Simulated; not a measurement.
# 1T-PtSeTe bilayer (AA) in a perpendicular field, part 2 of 4

Wanted: the out-of-plane response of the 1T-PtSeTe bilayer (AA). A positive field points along +c.

Plane-wave DFT, PBE-D3(BJ), built-in PAW (the session's first sound run).

So far. Step 2 (Relaxing the slab): The lattice constant a goes from 3.885 to 3.878 Å.

## 3. Single point, field 0, start network

A sawtooth potential applies the field, turning back in the middle of the vacuum. With the dipole correction the typed value is the field outside the slab. The induced dipole is small, so the SCF threshold is tight.

The cell differs from the one that the last finished run ended in (c 46.765 → 25.712 Å).

input.yaml reads:

```yaml
crystal:
  lattice:
    - [3.8780246377, 0.0, 0.0]
    - [-1.9390123188, 3.3584678527, 0.0]
    - [0.0, 0.0, 25.712160984]
  atoms:
    - { symbol: Te, position: [0.6666666667, 0.3333333333, 0.3500289223] }
    - { symbol: Pt, position: [0.0, 0.0, 0.406342974] }
    - { symbol: Se, position: [0.3333333333, 0.6666666667, 0.4552446122] }
    - { symbol: Te, position: [0.6666666667, 0.3333333333, 0.5458115296] }
    - { symbol: Pt, position: [0.0, 0.0, 0.5996009571] }
    - { symbol: Se, position: [0.3333333333, 0.6666666667, 0.6499710777] }
kpoints:
  mp_grid: { grid: [12, 12, 1] }
  band_path:
    path: [[0, 0, 0], [0.5, 0, 0], [0.33333333, 0.33333333, 0], [0, 0, 0]]
    npoints: 16
hamiltonian:
  xc: pbe
  dispersion: d3bj
scf:
  occupations: { method: fermi_dirac, width: 0.05 }
  convergence: { dr2_threshold: 1.0e-10 }
efield:
  axis: 3
  dipole_correction: true
  ramp_position: 0.97
  ramp_width: 0.06
  amplitude: 0
output:
  dos: { projected: true, e_range: [-6, 5] }
  bader: true
  write_potential: true
  write_density: true
  volumetric_format: npy
  elf: true
```

On the command line:

```bash
$ dft run input.yaml --threads 4 --pin off --max-ram 6144MiB --backend cpu --events-out ev --progress --plain --runs-dir out
```

Numbers of over 12 decimals in the logs are rounded to 6 here.

The log of the run:

```text
[...]
Crystal: 6 atoms, lattice volume = 334.881 Å³
Basis set: ecut = 420 eV, 6613 PW (Γ)
Bands: 60, of which v1, the nominal top of the filled ones, is band 50 counted from 1 (49 counted from 0)
Symmetry: 6 space group operations
[...]
k-points: 19 of 144 (time reversal used)
[...]
SCF iter   1: F=—  HF=-49948.708610 eV  |F-HF|=—  |Δ(HF+E_count)|=         —  Δρ=2.20e-3  dr2=2.72e-2  ethr=1.77e-3  p=-0.066 e·Å  D=-3.56e-2 V/Å  ΔV_dip=0.91 eV  dr2_dipole=2.06e-3  V_vac-E_F(+/−)=5.04/4.13 eV  ⟨swp⟩=9.5  Hψ=4947  notcnv=0  defer=17
efield: sawtooth ramp at fractional position 0.9700 (set: `efield.ramp_position`, or a place that a band, a saddle search or an elastic batch's reference lends), width 0.0600; the density the first Hamiltonian is built on has a dipole p = -0.066 e·Å; the dipole correction subtracts the counter field D = -3.56e-2 V/Å, which shifts the + side's vacuum level by +0.91 eV against the − side's; the planar-averaged density in the ramp window peaks in size at 8.5e-6 e/Å³
[...]
SCF iter   2: F=—  HF=-49948.712001 eV  |F-HF|=—  |Δ(HF+E_count)|=   3.39e-3  Δρ=2.02e-3  dr2=5.34e-2  ethr=2.72e-5  p=-0.066 e·Å  D=-3.55e-2 V/Å  ΔV_dip=0.91 eV  dr2_dipole=5.38e-3  V_vac-E_F(+/−)=5.01/4.10 eV  ⟨swp⟩=3.1  Hψ=2638  notcnv=0  defer=59
[...]
SCF iter  11: F=-49948.705599 eV  HF=-49948.705599 eV  |F-HF|=5.82e-11  |Δ(HF+E_count)|=  7.79e-10  Δρ=8.69e-8  dr2=4.57e-11  ethr=1.00e-12  p=-0.070 e·Å  D=-3.76e-2 V/Å  ΔV_dip=0.97 eV  dr2_dipole=8.68e-12  V_vac-E_F(+/−)=5.07/4.10 eV  ⟨swp⟩=14.1  Hψ=3720  notcnv=0
SCF 1 converged in 11 iterations: F = -49948.705599 eV  dr2 = 4.57e-11
[...]
NSCF: frozen V_eff on 49 k-points
efield: sawtooth ramp at fractional position 0.9700 (kept from the solve that this one continues, or follows in the run), width 0.0600; the density the first Hamiltonian is built on has a dipole p = -0.070 e·Å; the dipole correction subtracts the counter field D = -3.76e-2 V/Å, which shifts the + side's vacuum level by +0.97 eV against the − side's; the planar-averaged density in the ramp window peaks in size at 7.3e-6 e/Å³
[...]
SCF converged after 11 iterations
Free energy (F): -49948.705599 eV
[...]
Internal energy: -49948.692858 eV  (E = F + TS)
E sigma→0 (E₀):  -49948.699228 eV
Entropy (-TS):   -0.012741 eV (-2.123 meV/atom)
Fermi energy:    2.653943 eV
Dipole field:    D = -0.037606 V/Å  (p = -0.069596 e·Å, saw-weighted, corrected)
Work function:   Φ+ = 5.0661 eV   Φ− = 4.0992 eV
Levels:          The Fermi level and band energies are counted from a zero that moves with the ramp; work functions are not
[...]
--- Band table (eV; the first three rows and the last of 19) ---
  k-point 0: bands = [... 46 lower, 1.4811, 2.0450, 2.0450, 2.6956, 4.2019, 4.2019, 4.8904, 4.8904, ... 6 higher]
  k-point 1: bands = [... 46 lower, 1.4502, 1.8946, 2.0250, 2.9056, 3.7977, 4.0648, 4.3796, 4.8168, ... 6 higher]
  k-point 2: bands = [... 46 lower, 1.2997, 1.8214, 1.9005, 2.3048, 3.4219, 3.8286, 3.9486, 4.6747, ... 6 higher]
  k-point 18: bands = [... 46 lower, 0.2337, 0.3097, 0.7698, 0.9557, 2.4570, 3.3087, 4.0110, 4.5749, ... 6 higher]
--- Bader charges: 6 sites ---
  site symbol  charge [e]  shift [e]
     0     Te      0.2577     0.0006
     1     Pt     -0.1991     0.0023
     2     Se     -0.1524     0.0017
     3     Te      0.4263     0.0010
     4     Pt     -0.2146     0.0025
     5     Se     -0.1180     0.0015
  estimated error of the sums over rays = 5.0e-4 e
```

It took 28 s on 4 threads of Intel Xeon Platinum 8375C at 2.90GHz (Ice Lake), shared host; peak memory 1.2 GiB; 1.8 min of CPU time.

Reading the cycles: dr2 is the Hartree energy of the density residual (eV), the measure of convergence; HF is the Harris–Foulkes estimate of the energy, which meets the free energy F at convergence.

Numbers from this step:

```
energy at zero smearing        : -49948.6992 eV
work function, upper face      : 5.066 eV
work function, lower face      : 4.099 eV
dipole along the normal        : -0.06960 e·Å
step between the vacuum levels : 0.9669 eV
```

Running mean over a fixed 2.7 Å (it still follows the layers) of the planar mean; the ramp of the sawtooth is left out. Table of electron's electrostatic potential energy less the Fermi level by z:

z (Å), electron's electrostatic potential energy less the Fermi level (eV) and a bar from the least value:
```
      3.0       4.10 ############################
      3.5       4.10 ############################
      4.0       4.10 ############################
      4.5       4.10 ############################
      5.0       4.09 ############################
      5.5       4.08 ############################
      6.0       4.01 ############################
      6.5       3.77 ###########################
      7.0       2.90 #########################
      7.5       1.80 ######################
      8.0       0.88 ####################
      8.5      -1.00 ################
      9.0      -3.60 ##########
      9.5      -5.99 ####
     10.0      -7.07 #
     10.5      -7.69 
     11.0      -7.49 
     11.5      -5.76 #####
     12.0      -3.68 #########
     12.5      -2.20 #############
     13.0      -1.37 ###############
     13.5      -2.01 #############
     14.0      -3.88 #########
     14.5      -6.05 ####
     15.0      -6.95 ##
     15.5      -7.44 #
     16.0      -7.12 #
     16.5      -4.96 ######
     17.0      -1.97 #############
     17.5       0.64 ####################
     18.0       2.42 ########################
     18.5       3.81 ###########################
     19.0       4.74 #############################
     19.5       4.99 ##############################
     20.0       5.05 ##############################
     20.5       5.06 ##############################
     21.0       5.06 ##############################
     21.5       5.07 ##############################
     22.0       5.07 ##############################
     22.5       5.07 ##############################
```

The density of states has structure finer than the step of the table below, so its rows give means over 0.2 eV, whole bins alone (the curve runs from -6 to 1.99 eV). Peaks (eV: height): -5.94: 14.1, -5.42: 23.8, -5.26: 12.0, -4.18: 13.7, -4.10: 15.6, -3.38: 19.1, -3.13: 13.7.

Table of density of states by energy, zero at the Fermi level; means over each step:

| energy (eV) | density of states (states/eV a cell) |
| --- | --- |
| -5.8 | 5.48 |
| -5.6 | 6.69 |
| -5.4 | 10.6 |
| -5.2 | 7.44 |
| -5.0 | 5.82 |
| -4.8 | 4.00 |
| -4.6 | 6.31 |
| -4.4 | 5.31 |
| -4.2 | 9.84 |
| -4.0 | 9.01 |
| -3.8 | 5.26 |
| -3.6 | 2.94 |
| -3.4 | 8.23 |
| -3.2 | 8.79 |
| -3.0 | 5.40 |
| -2.8 | 5.56 |
| -2.6 | 4.65 |
| -2.4 | 6.01 |
| -2.2 | 4.28 |
| -2.0 | 4.85 |
| -1.8 | 5.96 |
| -1.6 | 5.37 |
| -1.4 | 4.74 |
| -1.2 | 3.67 |
| -1.0 | 2.66 |
| -0.8 | 3.34 |
| -0.6 | 2.14 |
| -0.4 | 0.784 |
| -0.2 | 0.533 |
| 0.0 | 1.15 |
| 0.2 | 3.32 |
| 0.4 | 3.30 |
| 0.6 | 1.85 |
| 0.8 | 5.94 |
| 1.0 | 3.63 |
| 1.2 | 1.74 |
| 1.4 | 6.23 |
| 1.6 | 3.46 |
| 1.8 | 6.37 |

Projected DOS per atom over height of the atomic layer and energy from the Fermi level. Layers: Te Pt Se Te Pt Se from below.

Values in states/eV, 22 rows by 6 columns, each cell a mean:
```
0.56 0.40 0.75 1.49 0.77 0.93
0.66 0.45 0.68 1.46 0.89 0.99
0.71 0.39 0.36 0.38 0.27 0.32
1.09 0.80 0.72 0.45 0.47 0.55
0.91 0.72 0.56 0.27 0.34 0.47
0.36 0.24 0.22 0.13 0.10 0.19
0.18 0.06 0.09 0.14 0.05 0.22
0.37 0.10 0.25 0.64 0.26 1.15
0.44 0.18 0.46 0.59 0.38 0.92
0.89 0.48 0.98 0.76 0.63 1.07
1.05 0.77 0.99 0.85 0.97 1.19
0.78 0.85 0.71 0.58 0.73 0.71
0.91 1.23 0.80 0.59 1.04 0.62
0.70 1.25 0.55 0.56 1.90 0.51
0.58 3.95 0.52 0.33 3.58 0.26
0.18 1.45 0.22 0.24 1.58 0.22
0.37 2.85 0.60 0.78 3.54 1.00
0.69 2.28 0.58 0.43 1.77 0.65
0.71 1.47 0.39 0.27 1.09 0.66
0.85 1.44 0.53 0.85 2.42 0.94
0.76 2.01 0.80 0.87 2.93 1.07
1.05 2.67 1.29 0.62 0.72 0.37
```
Columns: height of the atomic layer (Å) from 9 to 16.7 (not evenly spaced); rows upwards: energy from the Fermi level (eV) from -5.96 to 1.96.

Electronic bands along the path, in eV, zero at the Fermi level:

| point | band 47 | band 48 | band 49 | band 50 | band 51 | band 52 | band 53 | band 54 |
| --- | --- | --- | --- | --- | --- | --- | --- | --- |
| Γ | -1.17 | -0.61 | -0.61 | 0.04 | 1.55 | 1.55 | 2.24 | 2.24 |
| halfway | -1.66 | -1.34 | -1.08 | -0.58 | 0.13 | 1.04 | 1.42 | 1.97 |
| M | -3.04 | -2.58 | -2.42 | -1.47 | 0.80 | 1.06 | 1.64 | 2.14 |
| halfway | -2.67 | -2.41 | -1.81 | -1.51 | 0.42 | 0.73 | 1.30 | 1.92 |
| K | -2.42 | -2.34 | -1.88 | -1.70 | -0.20 | 0.65 | 1.36 | 1.92 |
| halfway | -1.64 | -1.52 | -1.23 | -0.65 | 0.44 | 0.69 | 1.01 | 1.88 |
| Γ | -1.17 | -0.61 | -0.61 | 0.04 | 1.55 | 1.55 | 2.24 | 2.24 |

ELF in the ca plane at fractional y = 0.000, with atoms of Pt within 0.2 Å of it. It is the smooth field of the valence electrons, not physical close to the nuclei.

Ten even steps from '0' (0.00) to '9' (0.70), each cell a mean:
```
00000000000000000001346999853100023479997431
00000000000000000123444687433100134446864332
00000000000000012456665444455311356654434554
00000000000000136898776433577633577764346788
00000000000000247998766323588743676653236899
00000000000000247998776423578643677653246889
00000000000000124677776433466522467754335676
00000000000000001234554465444211245545643443
00000000000000000012345798643100023468985421
00000000000000000001347999853100023589998531
```
Columns run along c (16.0 Å, from fractional 0.07 to 0.69 of the cell), rows up along a (3.9 Å). Atoms in or near the plane, at fractional coordinates: Pt at (0.41, 0.00), Pt at (0.60, 0.00).

Electrostatic potential energy in the ca plane at fractional y = 0.000, with atoms of Pt within 0.2 Å of it. With pseudopotentials it is smooth inside the atoms' cores, unlike the true potential.

Ten even steps from '0' (-63 eV) to '9' (7 eV), each cell a mean:
```
99999999999999999999985000279999999830004899
99999999999999999999997423689999999863247999
99999999999999999999999888899999999988889999
99999999999999999998889999999999988899999999
99999999999999999998888999988999988889999889
99999999999999999998889999999999988899999999
99999999999999999999999999999999998999999999
99999999999999999999998756899999999986568999
99999999999999999999996100489999999851015899
99999999999999999999984000179999999720003899
```
Columns run along c (16.0 Å, from fractional 0.07 to 0.69 of the cell; values clipped at the 3rd and 97th percentile), rows up along a (3.9 Å). Atoms in or near the plane, at fractional coordinates: Pt at (0.41, 0.00), Pt at (0.60, 0.00).

Valence density in the ca plane at fractional y = 0.000, with atoms of Pt within 0.2 Å of it. It is the smooth field of the valence electrons, not physical close to the nuclei.

Values in units of 1e0 e/Å³, 6 rows by 16 columns, each cell a mean:
```
0.0 0.0 0.0 0.0 0.0 0.1 0.8 6.5 1.5 0.1 0.1 0.9 6.6 1.4 0.1 0.0
0.0 0.0 0.0 0.0 0.0 0.1 0.3 0.8 0.3 0.1 0.1 0.3 0.8 0.3 0.1 0.0
0.0 0.0 0.0 0.0 0.0 0.2 0.3 0.2 0.3 0.2 0.2 0.3 0.2 0.3 0.2 0.0
0.0 0.0 0.0 0.0 0.0 0.2 0.3 0.2 0.3 0.2 0.2 0.3 0.2 0.3 0.2 0.0
0.0 0.0 0.0 0.0 0.0 0.1 0.4 1.8 0.5 0.1 0.1 0.4 1.8 0.5 0.1 0.0
0.0 0.0 0.0 0.0 0.0 0.1 1.1 8.6 2.0 0.1 0.1 1.1 8.6 1.9 0.1 0.0
```
Columns run along c (16.0 Å, from fractional 0.12 to 0.74 of the cell), rows up along a (3.9 Å). Atoms in or near the plane, at fractional coordinates: Pt at (0.41, 0.00), Pt at (0.60, 0.00).

The work function of the upper face is 5.07 eV.

## 4. Single point, field 0.05 V/Å

Changes to input.yaml since step 3:

```diff
@@ -28,6 +28,4 @@
   ramp_width: 0.06
-  amplitude: 0
+  amplitude: 0.05
 output:
-  dos: { projected: true, e_range: [-6, 5] }
-  bader: true
   write_potential: true
@@ -35,2 +33 @@
   volumetric_format: npy
-  elf: true
```

The log of the run:

```text
[...]
Crystal: 6 atoms, lattice volume = 334.881 Å³
Basis set: ecut = 420 eV, 6613 PW (Γ)
Bands: 60, of which v1, the nominal top of the filled ones, is band 50 counted from 1 (49 counted from 0)
Symmetry: 6 space group operations
[...]
k-points: 19 of 144 (time reversal used)
[...]
k-point 0: bands = [... 46 lower, 1.4750, 2.0432, 2.0432, 2.6912, 4.1960, 4.1960, 4.8871, 4.8871, ... 6 higher]
  k-point 1: bands = [... 46 lower, 1.4442, 1.8950, 2.0231, 2.9010, 3.7916, 4.0589, 4.3764, 4.8134, ... 6 higher]
  k-point 2: bands = [... 46 lower, 1.2938, 1.8234, 1.8983, 2.3002, 3.4171, 3.8228, 3.9449, 4.6714, ... 6 higher]
  k-point 18: bands = [... 46 lower, 0.2277, 0.3042, 0.7648, 0.9552, 2.4495, 3.3055, 4.0084, 4.5705, ... 6 higher]
[key lines of the parts left out:]
SCF converged after 14 iterations
Free energy (F): -49948.703030 eV
Fermi energy:    2.647838 eV
Dipole field:    D = -0.017897 V/Å  (p = -0.033121 e·Å, saw-weighted, corrected)
```

Elapsed: 19 s, on 4 threads; peak memory 1.1 GiB.

The dipole is -0.0331 e·Å, 0.0365 e·Å from its value without field.

## 5. Atoms held, field -0.05 V/Å

Changes to input.yaml since step 4:

```diff
@@ -28,3 +28,3 @@
   ramp_width: 0.06
-  amplitude: 0.05
+  amplitude: -0.05
 output:
```

The log of the run:

```text
[...]
Crystal: 6 atoms, lattice volume = 334.881 Å³
Basis set: ecut = 420 eV, 6613 PW (Γ)
Bands: 60, of which v1, the nominal top of the filled ones, is band 50 counted from 1 (49 counted from 0)
Symmetry: 6 space group operations
[...]
k-points: 19 of 144 (time reversal used)
[...]
k-point 0: bands = [... 46 lower, 1.4869, 2.0467, 2.0467, 2.6997, 4.2075, 4.2075, 4.8935, 4.8935, ... 6 higher]
  k-point 1: bands = [... 46 lower, 1.4560, 1.8939, 2.0267, 2.9098, 3.8035, 4.0703, 4.3825, 4.8199, ... 6 higher]
  k-point 2: bands = [... 46 lower, 1.3052, 1.8191, 1.9024, 2.3091, 3.4265, 3.8341, 3.9521, 4.6778, ... 6 higher]
  k-point 18: bands = [... 46 lower, 0.2393, 0.3148, 0.7745, 0.9561, 2.4641, 3.3117, 4.0134, 4.5791, ... 6 higher]
[key lines of the parts left out:]
SCF converged after 13 iterations
Free energy (F): -49948.709990 eV
Fermi energy:    2.659754 eV
Dipole field:    D = -0.057317 V/Å  (p = -0.106074 e·Å, saw-weighted, corrected)
```

Wall time 18 s (4 threads); peak memory 1.1 GiB; 70 s of CPU time.

The dipole is -0.106 e·Å, -0.0365 e·Å from its value without field.

## 6. Atoms held, field 0.1 V/Å

Changes to input.yaml since step 5:

```diff
@@ -26,5 +26,5 @@
   dipole_correction: true
-  ramp_position: 0.97
-  ramp_width: 0.06
-  amplitude: -0.05
+  ramp_position: 0.9572
+  ramp_width: 0.0786
+  amplitude: 0.1
 output:
```

The log of the run:

```text
[...]
Crystal: 6 atoms, lattice volume = 334.881 Å³
Basis set: ecut = 420 eV, 6613 PW (Γ)
Bands: 60, of which v1, the nominal top of the filled ones, is band 50 counted from 1 (49 counted from 0)
Symmetry: 6 space group operations
[...]
k-points: 19 of 144 (time reversal used)
[...]
k-point 0: bands = [... 46 lower, 1.4774, 2.0498, 2.0498, 2.6953, 4.1986, 4.1986, 4.8923, 4.8923, ... 6 higher]
  k-point 1: bands = [... 46 lower, 1.4467, 1.9040, 2.0296, 2.9050, 3.7940, 4.0616, 4.3818, 4.8186, ... 6 higher]
  k-point 2: bands = [... 46 lower, 1.2965, 1.8339, 1.9047, 2.3041, 3.4208, 3.8255, 3.9497, 4.6766, ... 6 higher]
  k-point 18: bands = [... 46 lower, 0.2304, 0.3073, 0.7683, 0.9631, 2.4506, 3.3107, 4.0143, 4.5747, ... 6 higher]
[key lines of the parts left out:]
SCF converged after 14 iterations
Free energy (F): -49948.702286 eV
Fermi energy:    2.650278 eV
Dipole field:    D = 0.001821 V/Å  (p = 0.003371 e·Å, saw-weighted, corrected)
```

The job ended after 21 s (4 threads; peak memory 1.1 GiB; 80 s of CPU time).

The dipole is 0.00337 e·Å, 0.0730 e·Å from its value without field.

## 7. Atoms held, field 0.2 V/Å

Changes to input.yaml since step 6:

```diff
@@ -28,3 +28,3 @@
   ramp_width: 0.0786
-  amplitude: 0.1
+  amplitude: 0.2
 output:
```

The log of the run:

```text
[...]
Crystal: 6 atoms, lattice volume = 334.881 Å³
Basis set: ecut = 420 eV, 6613 PW (Γ)
Bands: 60, of which v1, the nominal top of the filled ones, is band 50 counted from 1 (49 counted from 0)
Symmetry: 6 space group operations
[...]
k-points: 19 of 144 (time reversal used)
[...]
k-point 0: bands = [... 46 lower, 1.4691, 2.0501, 2.0501, 2.6903, 4.1908, 4.1908, 4.8898, 4.8898, ... 6 higher]
  k-point 1: bands = [... 46 lower, 1.4385, 1.9089, 2.0298, 2.8998, 3.7855, 4.0539, 4.3796, 4.8160, ... 6 higher]
  k-point 2: bands = [... 46 lower, 1.2888, 1.8418, 1.9044, 2.2989, 3.4151, 3.8179, 3.9461, 4.6740, ... 6 higher]
  k-point 18: bands = [... 46 lower, 0.2224, 0.3004, 0.7625, 0.9660, 2.4398, 3.3081, 4.0130, 4.5701, ... 6 higher]
[key lines of the parts left out:]
SCF converged after 14 iterations
Free energy (F): -49948.706275 eV
Fermi energy:    2.642053 eV
Dipole field:    D = 0.041287 V/Å  (p = 0.076409 e·Å, saw-weighted, corrected)
```

It took 22 s on 4 threads; peak memory 1.1 GiB; 85 s of CPU time.

The dipole is 0.0764 e·Å, 0.146 e·Å from its value without field.

## 8. Single point, field 0.3 V/Å

Changes to input.yaml since step 7:

```diff
@@ -26,6 +26,8 @@
   dipole_correction: true
-  ramp_position: 0.9572
-  ramp_width: 0.0786
-  amplitude: 0.2
+  ramp_position: 0.9544
+  ramp_width: 0.0841
+  amplitude: 0.3
 output:
+  dos: { projected: true, e_range: [-6, 5] }
+  bader: true
   write_potential: true
@@ -33 +35,2 @@
   volumetric_format: npy
+  elf: true
```

The log of the run:

```text
[...]
Crystal: 6 atoms, lattice volume = 334.881 Å³
Basis set: ecut = 420 eV, 6613 PW (Γ)
Bands: 60, of which v1, the nominal top of the filled ones, is band 50 counted from 1 (49 counted from 0)
Symmetry: 6 space group operations
[...]
k-points: 19 of 144 (time reversal used)
[...]
k-point 18: bands = [... 46 lower, 0.2135, 0.2926, 0.7560, 0.9680, 2.4281, 3.3044, 4.0109, 4.5646, ... 6 higher]
--- Bader charges: 6 sites ---
  site symbol  charge [e]  shift [e]
     0     Te      0.2333     0.0006
     1     Pt     -0.1974     0.0023
     2     Se     -0.1491     0.0017
     3     Te      0.4222     0.0010
     4     Pt     -0.2143     0.0025
     5     Se     -0.0948     0.0015
  estimated error of the sums over rays = 4.9e-4 e
[key lines of the parts left out:]
SCF converged after 14 iterations
Free energy (F): -49948.717572 eV
Fermi energy:    2.632894 eV
Dipole field:    D = 0.080804 V/Å  (p = 0.149542 e·Å, saw-weighted, corrected)
```

Run time: 34 s. Hardware: 4 threads; peak memory 1.2 GiB.

The dipole is 0.150 e·Å, 0.219 e·Å from its value without field.

(Continued in part 3 of 4.)

[Logs are printed without paths, hosts, clocks, repeated set-up lines and the standing remarks that a program may print on its own settings, such as how far it seeks lower states.]

[Hosts, paths, dates, database ids (printed as entryN), source tags and the programs' standing remarks are cut or masked in the printed files.]

[Maps of the electrostatic potential energy from the program leave out the sawtooth potential of an applied field or a dipole correction, so their vacuum need not be flat; planar profiles and work functions include it.]

[The density of states shown here was stored with 400 of the rows of the run's finer table, so its peaks can read low, often by over a quarter, or be missed, and its means over a window can be off by a tenth or more.]
